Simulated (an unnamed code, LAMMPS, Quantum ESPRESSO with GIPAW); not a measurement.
# Si7Y4Al4O26: from melt to NMR spectrum, part 3 of 3

LAMMPS, the unnamed code and Quantum ESPRESSO with GIPAW; PBE.

So far. Step 3 (Electric field gradients): The largest coupling is 11.9 MHz, on Al13 (Al[4]).

### Step 5. Shieldings

Level of this step: DFT, PBE, plane-wave PAW (pslibrary 1.0.0 recipes), scalar-relativistic, GIPAW shieldings (Quantum ESPRESSO with GIPAW).

A weak, long-wave magnetic field induces currents, and the field that they make at each nucleus is its shielding.

nmr.in reads:

```
&inputgipaw
  job = 'nmr'
  prefix = 'x'
  tmp_dir = './tmp/'
  restart_mode = 'from_scratch'
  verbosity = 'low'
  q_gipaw = 0.01
  spline_ps = .true.
  conv_threshold = 1.0d-12
  use_nmr_macroscopic_shape = .false.
  pawproj(1) = .true.
  pawproj(2) = .true.
  pawproj(3) = .true.
  pawproj(4) = .true.
/
```

Command:

```console
mpirun -np 4 gipaw.x -in nmr.in > nmr.out
```

Output:

```text
[banner, memory and clock lines left out]
[a note of our patched build left out]

     Parallelizing q-star over 1 images

     IMPORTANT: XC functional enforced from input :
     Exchange-correlation= PBE
                           (   1   4   3   4   0   0   0)
     Any further DFT definition will be discarded
     Please, verify this is what you really want

     Check: negative core charge=   -0.000003
[...]
projs nearly linearly dependent: l=0  n1,n2= 1, 2  s=  0.99281436
[...]
alpha_pv=     80.9818 eV

     spline_ps is .false., expect some extrapolation errors

     q-space interpolation up to    60.00 Rydberg

     GIPAW job: nmr
     NMR macroscopic correction: no
[...]
Computing the magnetic susceptibility     isolve=0    ethr=  0.1000E-11
     Starting from scratch
     k-point #    1 of     1      pool #  1

     End of magnetic susceptibility calculation

     f-sum rule (1st term):
          -234.9121          0.1234          0.1687
             0.1209       -234.8903          0.1612
             0.1728          0.1606       -234.8725

     f-sum rule (2nd term):
            -4.5368         -0.0159          0.0021
            -0.0159         -4.5508         -0.0055
             0.0018         -0.0059         -4.5213

     f-sum rule (should be  -239.4633):
          -239.4490          0.1074          0.1709
             0.1050       -239.4412          0.1557
             0.1747          0.1547       -239.3938

[... susceptibilities left out ...]
     Contributions to the NMR chemical shifts: -------------------------------

     Macroscopic shape contribution in ppm:                    0.00
             0.0000          0.0000          0.0000
             0.0000          0.0000          0.0000
             0.0000          0.0000          0.0000

     Core contribution in ppm:

     Atom  1  Si  pos: (  0.076007  0.530707  0.085700)  core sigma:         837.79
     Atom  2  Si  pos: (  0.054059  0.548129  0.723627)  core sigma:         837.79
     Atom  3  Si  pos: (  0.830105 -0.000895  0.156714)  core sigma:         837.79
     Atom  4  Si  pos: (  0.509379  0.812797  0.708574)  core sigma:         837.79
     Atom  5  Si  pos: (  0.912905  0.073493  0.775378)  core sigma:         837.79
     Atom  6  Si  pos: (  1.053205  0.809121  0.554128)  core sigma:         837.79
     Atom  7  Si  pos: (  0.788870  0.350168  0.256617)  core sigma:         837.79
     Atom  8  Y   pos: (  0.198198  0.914164  0.923873)  core sigma:        3554.39
     Atom  9  Y   pos: (  0.717347  0.587436  0.533846)  core sigma:        3554.39
     Atom 10  Y   pos: (  0.708929  0.637554  1.026528)  core sigma:        3554.39
     Atom 11  Y   pos: (  0.555977  0.170996  0.945534)  core sigma:        3554.39
     Atom 12  Al  pos: (  0.102709  0.364966  0.399575)  core sigma:         766.76
     Atom 13  Al  pos: (  0.200345  0.034296  0.279778)  core sigma:         766.76
     Atom 14  Al  pos: (  0.273104  0.149591  0.634570)  core sigma:         766.76
     Atom 15  Al  pos: (  0.393985  0.463588  0.814003)  core sigma:         766.76
     Atom 16  O   pos: (  0.954026  0.662022  0.478794)  core sigma:         271.07
     Atom 17  O   pos: (  0.490842  0.444061 -0.015375)  core sigma:         271.07
     Atom 18  O   pos: (  0.936159  0.957687  0.609286)  core sigma:         271.07
     Atom 19  O   pos: (  0.647076  0.476494  0.296203)  core sigma:         271.07
     Atom 20  O   pos: (  0.367804  0.952877  0.703263)  core sigma:         271.07
[...]
Atom 41  O   pos: (  0.571013  0.828049  0.894484)  core sigma:         271.07

     Bare contribution in ppm:

     Atom  1  Si  pos: (  0.076007  0.530707  0.085700)  bare sigma:         -26.33
[...]
Atom  2  Si  pos: (  0.054059  0.548129  0.723627)  bare sigma:         -26.41
[...]
Atom 17  O   pos: (  0.490842  0.444061 -0.015375)  Total sigma:          -9.20
[...]
O      17    anisotropy:    239.89    eta:    0.4853
[...]
Atom 18  O   pos: (  0.936159  0.957687  0.609286)  Total sigma:         172.48
[...]
O      18    anisotropy:     38.67    eta:    0.5414
[...]
Atom 19  O   pos: (  0.647076  0.476494  0.296203)  Total sigma:          67.89
[...]
O      19    anisotropy:    129.30    eta:    0.9153
[...]
Atom 20  O   pos: (  0.367804  0.952877  0.703263)  Total sigma:         129.67
[...]
O      20    anisotropy:     30.81    eta:    0.8039
[...]
Atom 21  O   pos: (  0.177344  0.440165  0.219475)  Total sigma:         209.65
[...]
O      21    anisotropy:     56.98    eta:    0.5977
[...]
Atom 22  O   pos: (  0.453723  0.619801  0.688886)  Total sigma:         159.59
[...]
O      22    anisotropy:    -36.35    eta:    0.9740
[...]
Atom 23  O   pos: (  0.760473  0.185631  0.784891)  Total sigma:          79.13
[...]
O      23    anisotropy:    189.78    eta:    0.0707
[...]
Atom 24  O   pos: (  0.409638  0.271260  0.735617)  Total sigma:         148.00
[...]
O      24    anisotropy:     75.09    eta:    0.6453
[...]
Atom 25  O   pos: (  0.202988  0.860415  0.405672)  Total sigma:         194.22
[...]
O      25    anisotropy:     45.11    eta:    0.5346
[...]
Atom 26  O   pos: (  0.731214  0.840057  0.205826)  Total sigma:          78.74
[...]
O      26    anisotropy:    137.90    eta:    0.0695
[...]
Atom 27  O   pos: (  0.637443  0.823567  0.567589)  Total sigma:         -16.97
[...]
O      27    anisotropy:    272.99    eta:    0.4905
[...]
Atom 28  O   pos: (  0.891583  0.456370  0.120127)  Total sigma:         159.08
[...]
O      28    anisotropy:     30.91    eta:    0.4674
[...]
Atom 29  O   pos: (  0.100275  0.132165  0.760241)  Total sigma:         129.76
[...]
O      29    anisotropy:    -69.34    eta:    0.3633
[...]
Atom 30  O   pos: (  0.009686  0.038996  0.177953)  Total sigma:         170.05
[...]
O      30    anisotropy:     35.05    eta:    0.5550
[...]
Atom 31  O   pos: (  0.907628 -0.038848  0.945131)  Total sigma:         146.81
[...]
O      31    anisotropy:     35.48    eta:    0.7613
[...]
Atom 32  O   pos: (  0.179986  0.485701  0.880176)  Total sigma:         163.45
[...]
O      32    anisotropy:    -37.65    eta:    0.9513
[...]
Atom 33  O   pos: (  0.078844  0.719863  0.078481)  Total sigma:          59.46
[...]
O      33    anisotropy:    166.85    eta:    0.2810
[...]
Atom 34  O   pos: (  0.862406  0.561203  0.798713)  Total sigma:         109.70
[...]
O      34    anisotropy:     70.79    eta:    0.2538
[...]
Atom 35  O   pos: (  0.895375  0.324938  0.415814)  Total sigma:         190.54
[...]
O      35    anisotropy:     29.86    eta:    0.3587
[...]
Atom 36  O   pos: (  0.727582  0.177995  0.170408)  Total sigma:         170.06
[...]
O      36    anisotropy:    -53.48    eta:    0.7520
[...]
Atom 37  O   pos: (  0.322796  1.043356  0.101413)  Total sigma:           3.95
[...]
O      37    anisotropy:    160.03    eta:    0.7494
[...]
Atom 38  O   pos: (  0.132085  0.428826  0.594815)  Total sigma:         179.97
[...]
O      38    anisotropy:     49.42    eta:    0.9527
[...]
Atom 39  O   pos: (  0.120176  0.733503  0.693454)  Total sigma:         150.10
[...]
O      39    anisotropy:    -36.87    eta:    0.9691
[...]
Atom 40  O   pos: (  0.224942  0.186913  0.428542)  Total sigma:         223.97
[...]
O      40    anisotropy:    -39.45    eta:    0.6207
[...]
Atom 41  O   pos: (  0.571013  0.828049  0.894484)  Total sigma:          54.26
[...]
O      41    anisotropy:    179.84    eta:    0.5100
[...]
```

This build of gipaw.x prints that it isn't audited and that its numbers are no references by themselves.

The f-sum rule, a check on cutoff and mesh, is missed by at most 0.070 electrons on its diagonal, or 0.002 an atom. Its off-diagonal terms don't vanish on a single k-point.

### Step 6. Sites, surroundings and shifts

To read the numbers as a spectroscopist would, each atom is sorted by its first and second neighbours.

Shifts follow from reference lines fitted to measured solids with this functional and these files. 29Si: δ = (307.6 − σ) / 1.246, zero at TMS, fitted to 11 measured sites in Al2Si2O5(OH)4, Al2SiO5, BaSiO3, Li2Si2O5, LiAlSi2O6, Mg3Si4O10(OH)2, Na2Si2O5, SiO2 and SrLi2SiO4 and others, with a scatter of 1.4 ppm (standard error over the points kept); 27Al: δ = (560.1 − σ) / 0.902, zero at aqueous Al3+, fitted to 7 measured sites in Al2O3, Al2PO4(OH)3, Al2SiO5, AlOOH, AlPO4 and Na2Al2B2O7, with a scatter of 4.0 ppm (standard error over the points kept). Those crystals were relaxed in atoms and cell by the unnamed code on the PAW set used for this model (soft_1). The σ that goes into the lines is σ_iso plus the shape term of a spherical sample, 6.9 ppm here. The silicon line rests on four-coordinate oxides alone.

The shieldings hold no macroscopic shape term. Neighbours count within bond cut-offs, each next neighbour once, also across a shared edge; Qn counts bridges to any network cation, and angles are those at anions between two network cations; modifiers count anions within a fixed reach (Li 2.6, Na and Ca 3.0, Sr 3.2, Ba 3.4, K 3.45 Å to O), and bonds to H stay out of an anion's mean; (×n) marks like atoms. Qn is a tetrahedron with n bridging anions; a number in brackets is a coordination number. C_Q is for 27Al and 17O.

| atom | surroundings | further | mean bond (Å) | bridge angle (°) | σ_iso (ppm) | span (ppm) | δ_iso (ppm) | C_Q (MHz) | η_Q |
| --- | --- | --- | --- | --- | --- | --- | --- | --- | --- |
| Si1 | Q3 | next 2 Al, 2 Si (an anion bridges three) | 1.645 | 128 | 413.4 | 139.8 | -90.5 | - | - |
| Si2 | Q3 | next 2 Al, 2 Si (an anion bridges three) | 1.665 | 125 | 405.4 | 132.9 | -84.1 | - | - |
| Si3 | Q3 | next 1 Al, 2 Si | 1.664 | 142 | 417.5 | 166.5 | -93.8 | - | - |
| Si4 | Q2 | next 2 Al | 1.649 | 146 | 404.7 | 96.2 | -83.5 | - | - |
| Si5 | Q3 | next 1 Al, 2 Si | 1.648 | 135 | 414.8 | 140.7 | -91.6 | - | - |
| Si6 | Q3 | next 1 Al, 2 Si | 1.646 | 123 | 406.7 | 104.5 | -85.1 | - | - |
| Si7 | Q3 | next 1 Al, 2 Si | 1.654 | 129 | 404.7 | 72.9 | -83.5 | - | - |
| Y8 | Y[7] | - | 2.356 | - | 2366.6 | 374.1 | - | - | - |
| Y9 | Y[6] | - | 2.408 | - | 2418.9 | 443.1 | - | - | - |
| Y10 | Y[6] | - | 2.367 | - | 2450.2 | 313.3 | - | - | - |
| Y11 | Y[6] | - | 2.396 | - | 2438.8 | 509.8 | - | - | - |
| Al12 | Al[4] | next 2 Al, 3 Si (an anion bridges three) | 1.773 | 131 | 496.6 | 53.4 | 62.6 | -10.78 | 0.75 |
| Al13 | Al[4] | next 2 Al, 2 Si (an anion bridges three) | 1.781 | 144 | 493.6 | 75.5 | 65.9 | -11.86 | 0.68 |
| Al14 | Al[4] | next 3 Al, 2 Si (an anion bridges three) | 1.794 | 140 | 503.1 | 73.4 | 55.4 | 9.68 | 0.81 |
| Al15 | Al[4] | next 1 Al, 3 Si (an anion bridges three) | 1.784 | 135 | 490.1 | 39.0 | 69.8 | 8.91 | 0.79 |
| O16 | non-bridging Si-O | near 1 Y | 1.613 | - | 42.3 | - | - | -3.12 | 0.03 |
| O17 | non-bridging Al-O | near 2 Y | 1.759 | - | -9.2 | - | - | 1.89 | 0.63 |
| O18 | bridging Si-O-Si | - | 1.643 | 134 | 172.5 | - | - | -5.99 | 0.33 |
| O19 | non-bridging Si-O | near 2 Y | 1.624 | - | 67.9 | - | - | -3.01 | 0.66 |
| O20 | bridging Al-O-Si | near 1 Y | 1.752 | 154 | 129.7 | - | - | -4.44 | 0.45 |
| O21 | bridging Al-O-Si | - | 1.672 | 126 | 209.7 | - | - | -4.10 | 0.41 |
| O22 | bridging Al-O-Si | near 1 Y | 1.719 | 137 | 159.6 | - | - | -3.69 | 0.79 |
| O23 | non-bridging Si-O | near 1 Y | 1.586 | - | 79.1 | - | - | -3.24 | 0.37 |
| O24 | bridging Al-O-Al | near 1 Y | 1.746 | 132 | 148.0 | - | - | -1.86 | 0.74 |
| O25 | bridging Al-O-Si | - | 1.678 | 126 | 194.2 | - | - | -4.43 | 0.44 |
| O26 | non-bridging Si-O | near 1 Y | 1.589 | - | 78.7 | - | - | -4.00 | 0.25 |
| O27 | non-bridging Si-O | near 1 Y | 1.597 | - | -17.0 | - | - | -2.74 | 0.56 |
| O28 | bridging Si-O-Si | near 1 Y | 1.680 | 131 | 159.1 | - | - | -5.23 | 0.56 |
| O29 | bridging Al-O-Si | near 1 Y | 1.730 | 135 | 129.8 | - | - | -3.86 | 0.40 |
| O30 | bridging Al-O-Si | near 1 Y | 1.720 | 163 | 170.0 | - | - | -4.81 | 0.37 |
| O31 | bridging Si-O-Si | near 1 Y | 1.705 | 136 | 146.8 | - | - | -5.11 | 0.41 |
| O32 | O on 3 (AlSiSi) | - | 1.789 | - | 163.5 | - | - | 5.89 | 0.30 |
| O33 | non-bridging Si-O | near 1 Y | 1.585 | - | 59.5 | - | - | -3.18 | 0.64 |
| O34 | non-bridging Si-O | near 2 Y | 1.623 | - | 109.7 | - | - | -4.11 | 0.93 |
| O35 | bridging Al-O-Si | near 1 Y | 1.700 | 127 | 190.5 | - | - | -3.84 | 0.52 |
| O36 | bridging Si-O-Si | near 1 Y | 1.710 | 128 | 170.1 | - | - | -5.56 | 0.70 |
| O37 | non-bridging Al-O | near 2 Y | 1.770 | - | 3.9 | - | - | -2.37 | 0.54 |
| O38 | bridging Al-O-Si | - | 1.672 | 140 | 180.0 | - | - | -4.30 | 0.27 |
| O39 | bridging Si-O-Si | near 1 Y | 1.690 | 110 | 150.1 | - | - | 4.95 | 0.67 |
| O40 | O on 3 (AlAlAl) | - | 1.806 | - | 224.0 | - | - | 3.33 | 0.68 |
| O41 | non-bridging Si-O | near 2 Y | 1.644 | - | 54.3 | - | - | -2.24 | 0.26 |

Gathered by surroundings (P_Q = |C_Q| (1 + η²/3)^½):

| nucleus | surroundings | atoms | scale | mean (ppm) | range (ppm) | mean P_Q (MHz) |
| --- | --- | --- | --- | --- | --- | --- |
| 29Si | Q2 | 1 | δ_iso | -83.5 | - | - |
| 29Si | Q3 | 6 | δ_iso | -88.1 | -93.8 to -83.5 | - |
| 27Al | Al[4] | 4 | δ_iso | 63.4 | 55.4 to 69.8 | 11.24 |
| 17O | non-bridging Al-O | 2 | σ_iso | -2.6 | -9.2 to 3.9 | 2.24 |
| 17O | non-bridging Si-O | 8 | σ_iso | 59.3 | -17.0 to 109.7 | 3.37 |
| 17O | bridging Al-O-Al | 1 | σ_iso | 148.0 | - | 2.03 |
| 17O | bridging Si-O-Si | 5 | σ_iso | 159.7 | 146.8 to 172.5 | 5.63 |
| 17O | O on 3 (AlSiSi) | 1 | σ_iso | 163.5 | - | 5.98 |
| 17O | bridging Al-O-Si | 8 | σ_iso | 170.4 | 129.7 to 209.7 | 4.34 |
| 17O | O on 3 (AlAlAl) | 1 | σ_iso | 224.0 | - | 3.57 |
| 89Y | Y[7] | 1 | σ_iso | 2366.6 | - | - |
| 89Y | Y[6] | 3 | σ_iso | 2436.0 | 2418.9 to 2450.2 | - |

Simulated spectrum: 29Si MAS at 10 kHz, 14.1 T (119.4 MHz), lines broadened by 4 ppm; rigid lattice, with dipolar and J couplings left out.

δ (ppm), intensity and a bar:
```
       27       0.00 
       18       0.00 
        9       0.00 
        0       0.02 #
       -9       0.03 #
      -18       0.00 
      -27       0.00 
      -36       0.00 
      -45       0.00 
      -54       0.00 
      -63       0.00 
      -72       0.01 
      -81       0.38 ###########
      -84       1.00 ##############################
      -90       0.53 ################
      -92       0.59 ##################
      -99       0.02 #
     -108       0.00 
     -117       0.00 
     -126       0.00 
     -135       0.00 
     -144       0.00 
     -153       0.00 
     -162       0.00 
     -171       0.01 
     -180       0.00 
     -189       0.00 
     -198       0.00 
     -207       0.00 
     -216       0.00 
     -225       0.00 
     -235       0.00 
     -244       0.00 
     -253       0.00 
     -262       0.00 
     -271       0.00 
     -280       0.00 
     -288       0.00
```

Well-separated maxima, weaker and overlapping ones left out (ppm: height): -84: 1.00, -92: 0.59. Spinning sidebands lie 84 ppm apart.

Simulated spectrum: 27Al fast MAS, 9.4 T (104.4 MHz), central transition to second order, lines broadened by 2 ppm; rigid lattice, with dipolar and J couplings and satellite transitions left out.

(δ (ppm), intensity): (85.6, 0.00), (78.5, 0.00), (71.5, 0.00), (64.5, 0.14), (57.5, 0.32), (50.5, 0.45), (43.4, 0.49), (36.4, 0.54), (29.4, 0.60), (22.4, 0.73), (19.9, 0.84), (15.4, 0.78), (8.3, 0.95), (7.3, 1.00), (1.3, 0.76), (-5.7, 0.95), (-7.7, 0.95), (-12.7, 0.93), (-18.2, 0.96), (-19.7, 0.92), (-26.8, 0.72), (-28.8, 0.77), (-33.8, 0.58), (-40.3, 0.48), (-44.8, 0.56), (-47.3, 0.47), (-54.3, 0.27), (-61.4, 0.24), (-68.4, 0.23), (-75.4, 0.20), (-82.4, 0.16), (-89.4, 0.13), (-96.5, 0.09), (-103.5, 0.08), (-110.5, 0.07), (-117.5, 0.02), (-124.5, 0.02), (-131.6, 0.02), (-138.6, 0.02), (-145.6, 0.00), (-152.6, 0.00), (-159.1, 0.00)

Well-separated maxima, weaker and overlapping ones left out (ppm: height): 19.9: 0.84, 7.3: 1.00, -7.7: 0.95, -18.2: 0.96, -28.8: 0.77, -44.8: 0.56.

### Step 7. Outcome

| Quantity | Value |
| --- | --- |
| non-bridging anions per network cation | 0.91 |
| 29Si in Q2 | 1 atom, mean δ_iso -83.5 ppm |
| 29Si in Q3 | 6 atoms, mean δ_iso -88.1 ppm |
| 27Al, Al with 4 neighbours | 4 atoms, mean δ_iso 63.4 ppm, mean P_Q 11.24 MHz |
| 17O, non-bridging Al-O | 2 atoms, mean σ_iso -2.6 ppm, mean P_Q 2.24 MHz |
| 17O, non-bridging Si-O | 8 atoms, mean σ_iso 59.3 ppm, mean P_Q 3.37 MHz |
| 17O, bridging Al-O-Al | 1 atom, mean σ_iso 148.0 ppm, mean P_Q 2.03 MHz |
| 17O, bridging Si-O-Si | 5 atoms, mean σ_iso 159.7 ppm, mean P_Q 5.63 MHz |
| 17O, O on 3 (AlSiSi) | 1 atom, mean σ_iso 163.5 ppm, mean P_Q 5.98 MHz |
| 17O, bridging Al-O-Si | 8 atoms, mean σ_iso 170.4 ppm, mean P_Q 4.34 MHz |
| 17O, O on 3 (AlAlAl) | 1 atom, mean σ_iso 224.0 ppm, mean P_Q 3.57 MHz |
| 89Y, Y with 7 neighbours | 1 atom, mean σ_iso 2366.6 ppm |
| 89Y, Y with 6 neighbours | 3 atoms, mean σ_iso 2436.0 ppm |

What this shows: The 41 atoms fall into 12 classes of surroundings; 29Si covers δ_iso -93.8 to -83.5 ppm over Q2 and Q3. The mean 29Si shift falls with the number of bridging anions, by 5 ppm per bridge from Q2 to Q3, the order on which Qn assignments rest, though the sites also differ in their next neighbours, which move the shift too. Non-bridging oxygens have smaller couplings than bridging ones (mean P_Q 3.1 against 4.6 MHz), as their bonds to the modifiers are more ionic. Al-O-Si bridges have a mean P_Q of 4.3 MHz and Si-O-Si bridges 5.6 MHz, the drop that parts them in ¹⁷O MQMAS. Over the 6 sites of class Q3, δ_iso falls with the mean bridging angle, by 0.53 ppm for each degree (correlation -0.84; few points, so a rough guide). The cell grew by 5.8 % in volume. The shares of structural units belong to this one small cell, cooled at 100 K/ps, and are not those of a real glass; strain and the lack of motion tend to raise C_Q of tetrahedral and modifier sites. The swapped cations sit on sites inherited from the quenched model, so the network has not adjusted to them beyond a local relaxation. Non-bridging oxygen on aluminium is rare in real glasses unless modifiers are in large excess, and a fast quench makes more of it. In tests on four oxide crystals this set-up gave field gradients 4 to 9 % above those of a second PAW code at oxygen, and 6 % below at Al in corundum. Semilocal functionals place the empty d states of Y too low, which deshields neighbouring O and F too much. The response used a single k-point, (¼, ¼, ¼). In tests on three oxide cells of about 25 atoms that left errors of 1 to 3.5 ppm on Si and Al, under 1 ppm on B, Li and H and 5 to 12 ppm on O (r.m.s., against a shifted 2×2×2 mesh); other nuclei were not tested. Spans missed by up to 10 ppm on Si and Al and by tens of ppm on O, so none are given for anions.

[Banner, clock, file and message-heading lines were taken out of the pw.x and gipaw.x logs.]

[Logs are printed without paths, hosts, clocks, repeated set-up lines and the standing remarks that a program may print on its own settings, such as how far it seeks lower states.]

[Hosts, paths, dates, database ids (printed as entryN), source tags and the programs' standing remarks are cut or masked in the printed files.]

[Where a shifted k mesh is named, it is that of the shielding runs; field gradients and relaxations by the unnamed code can have run on the unshifted mesh.]

[This study's Quantum ESPRESSO runs used a patched development version (8.0dev).]
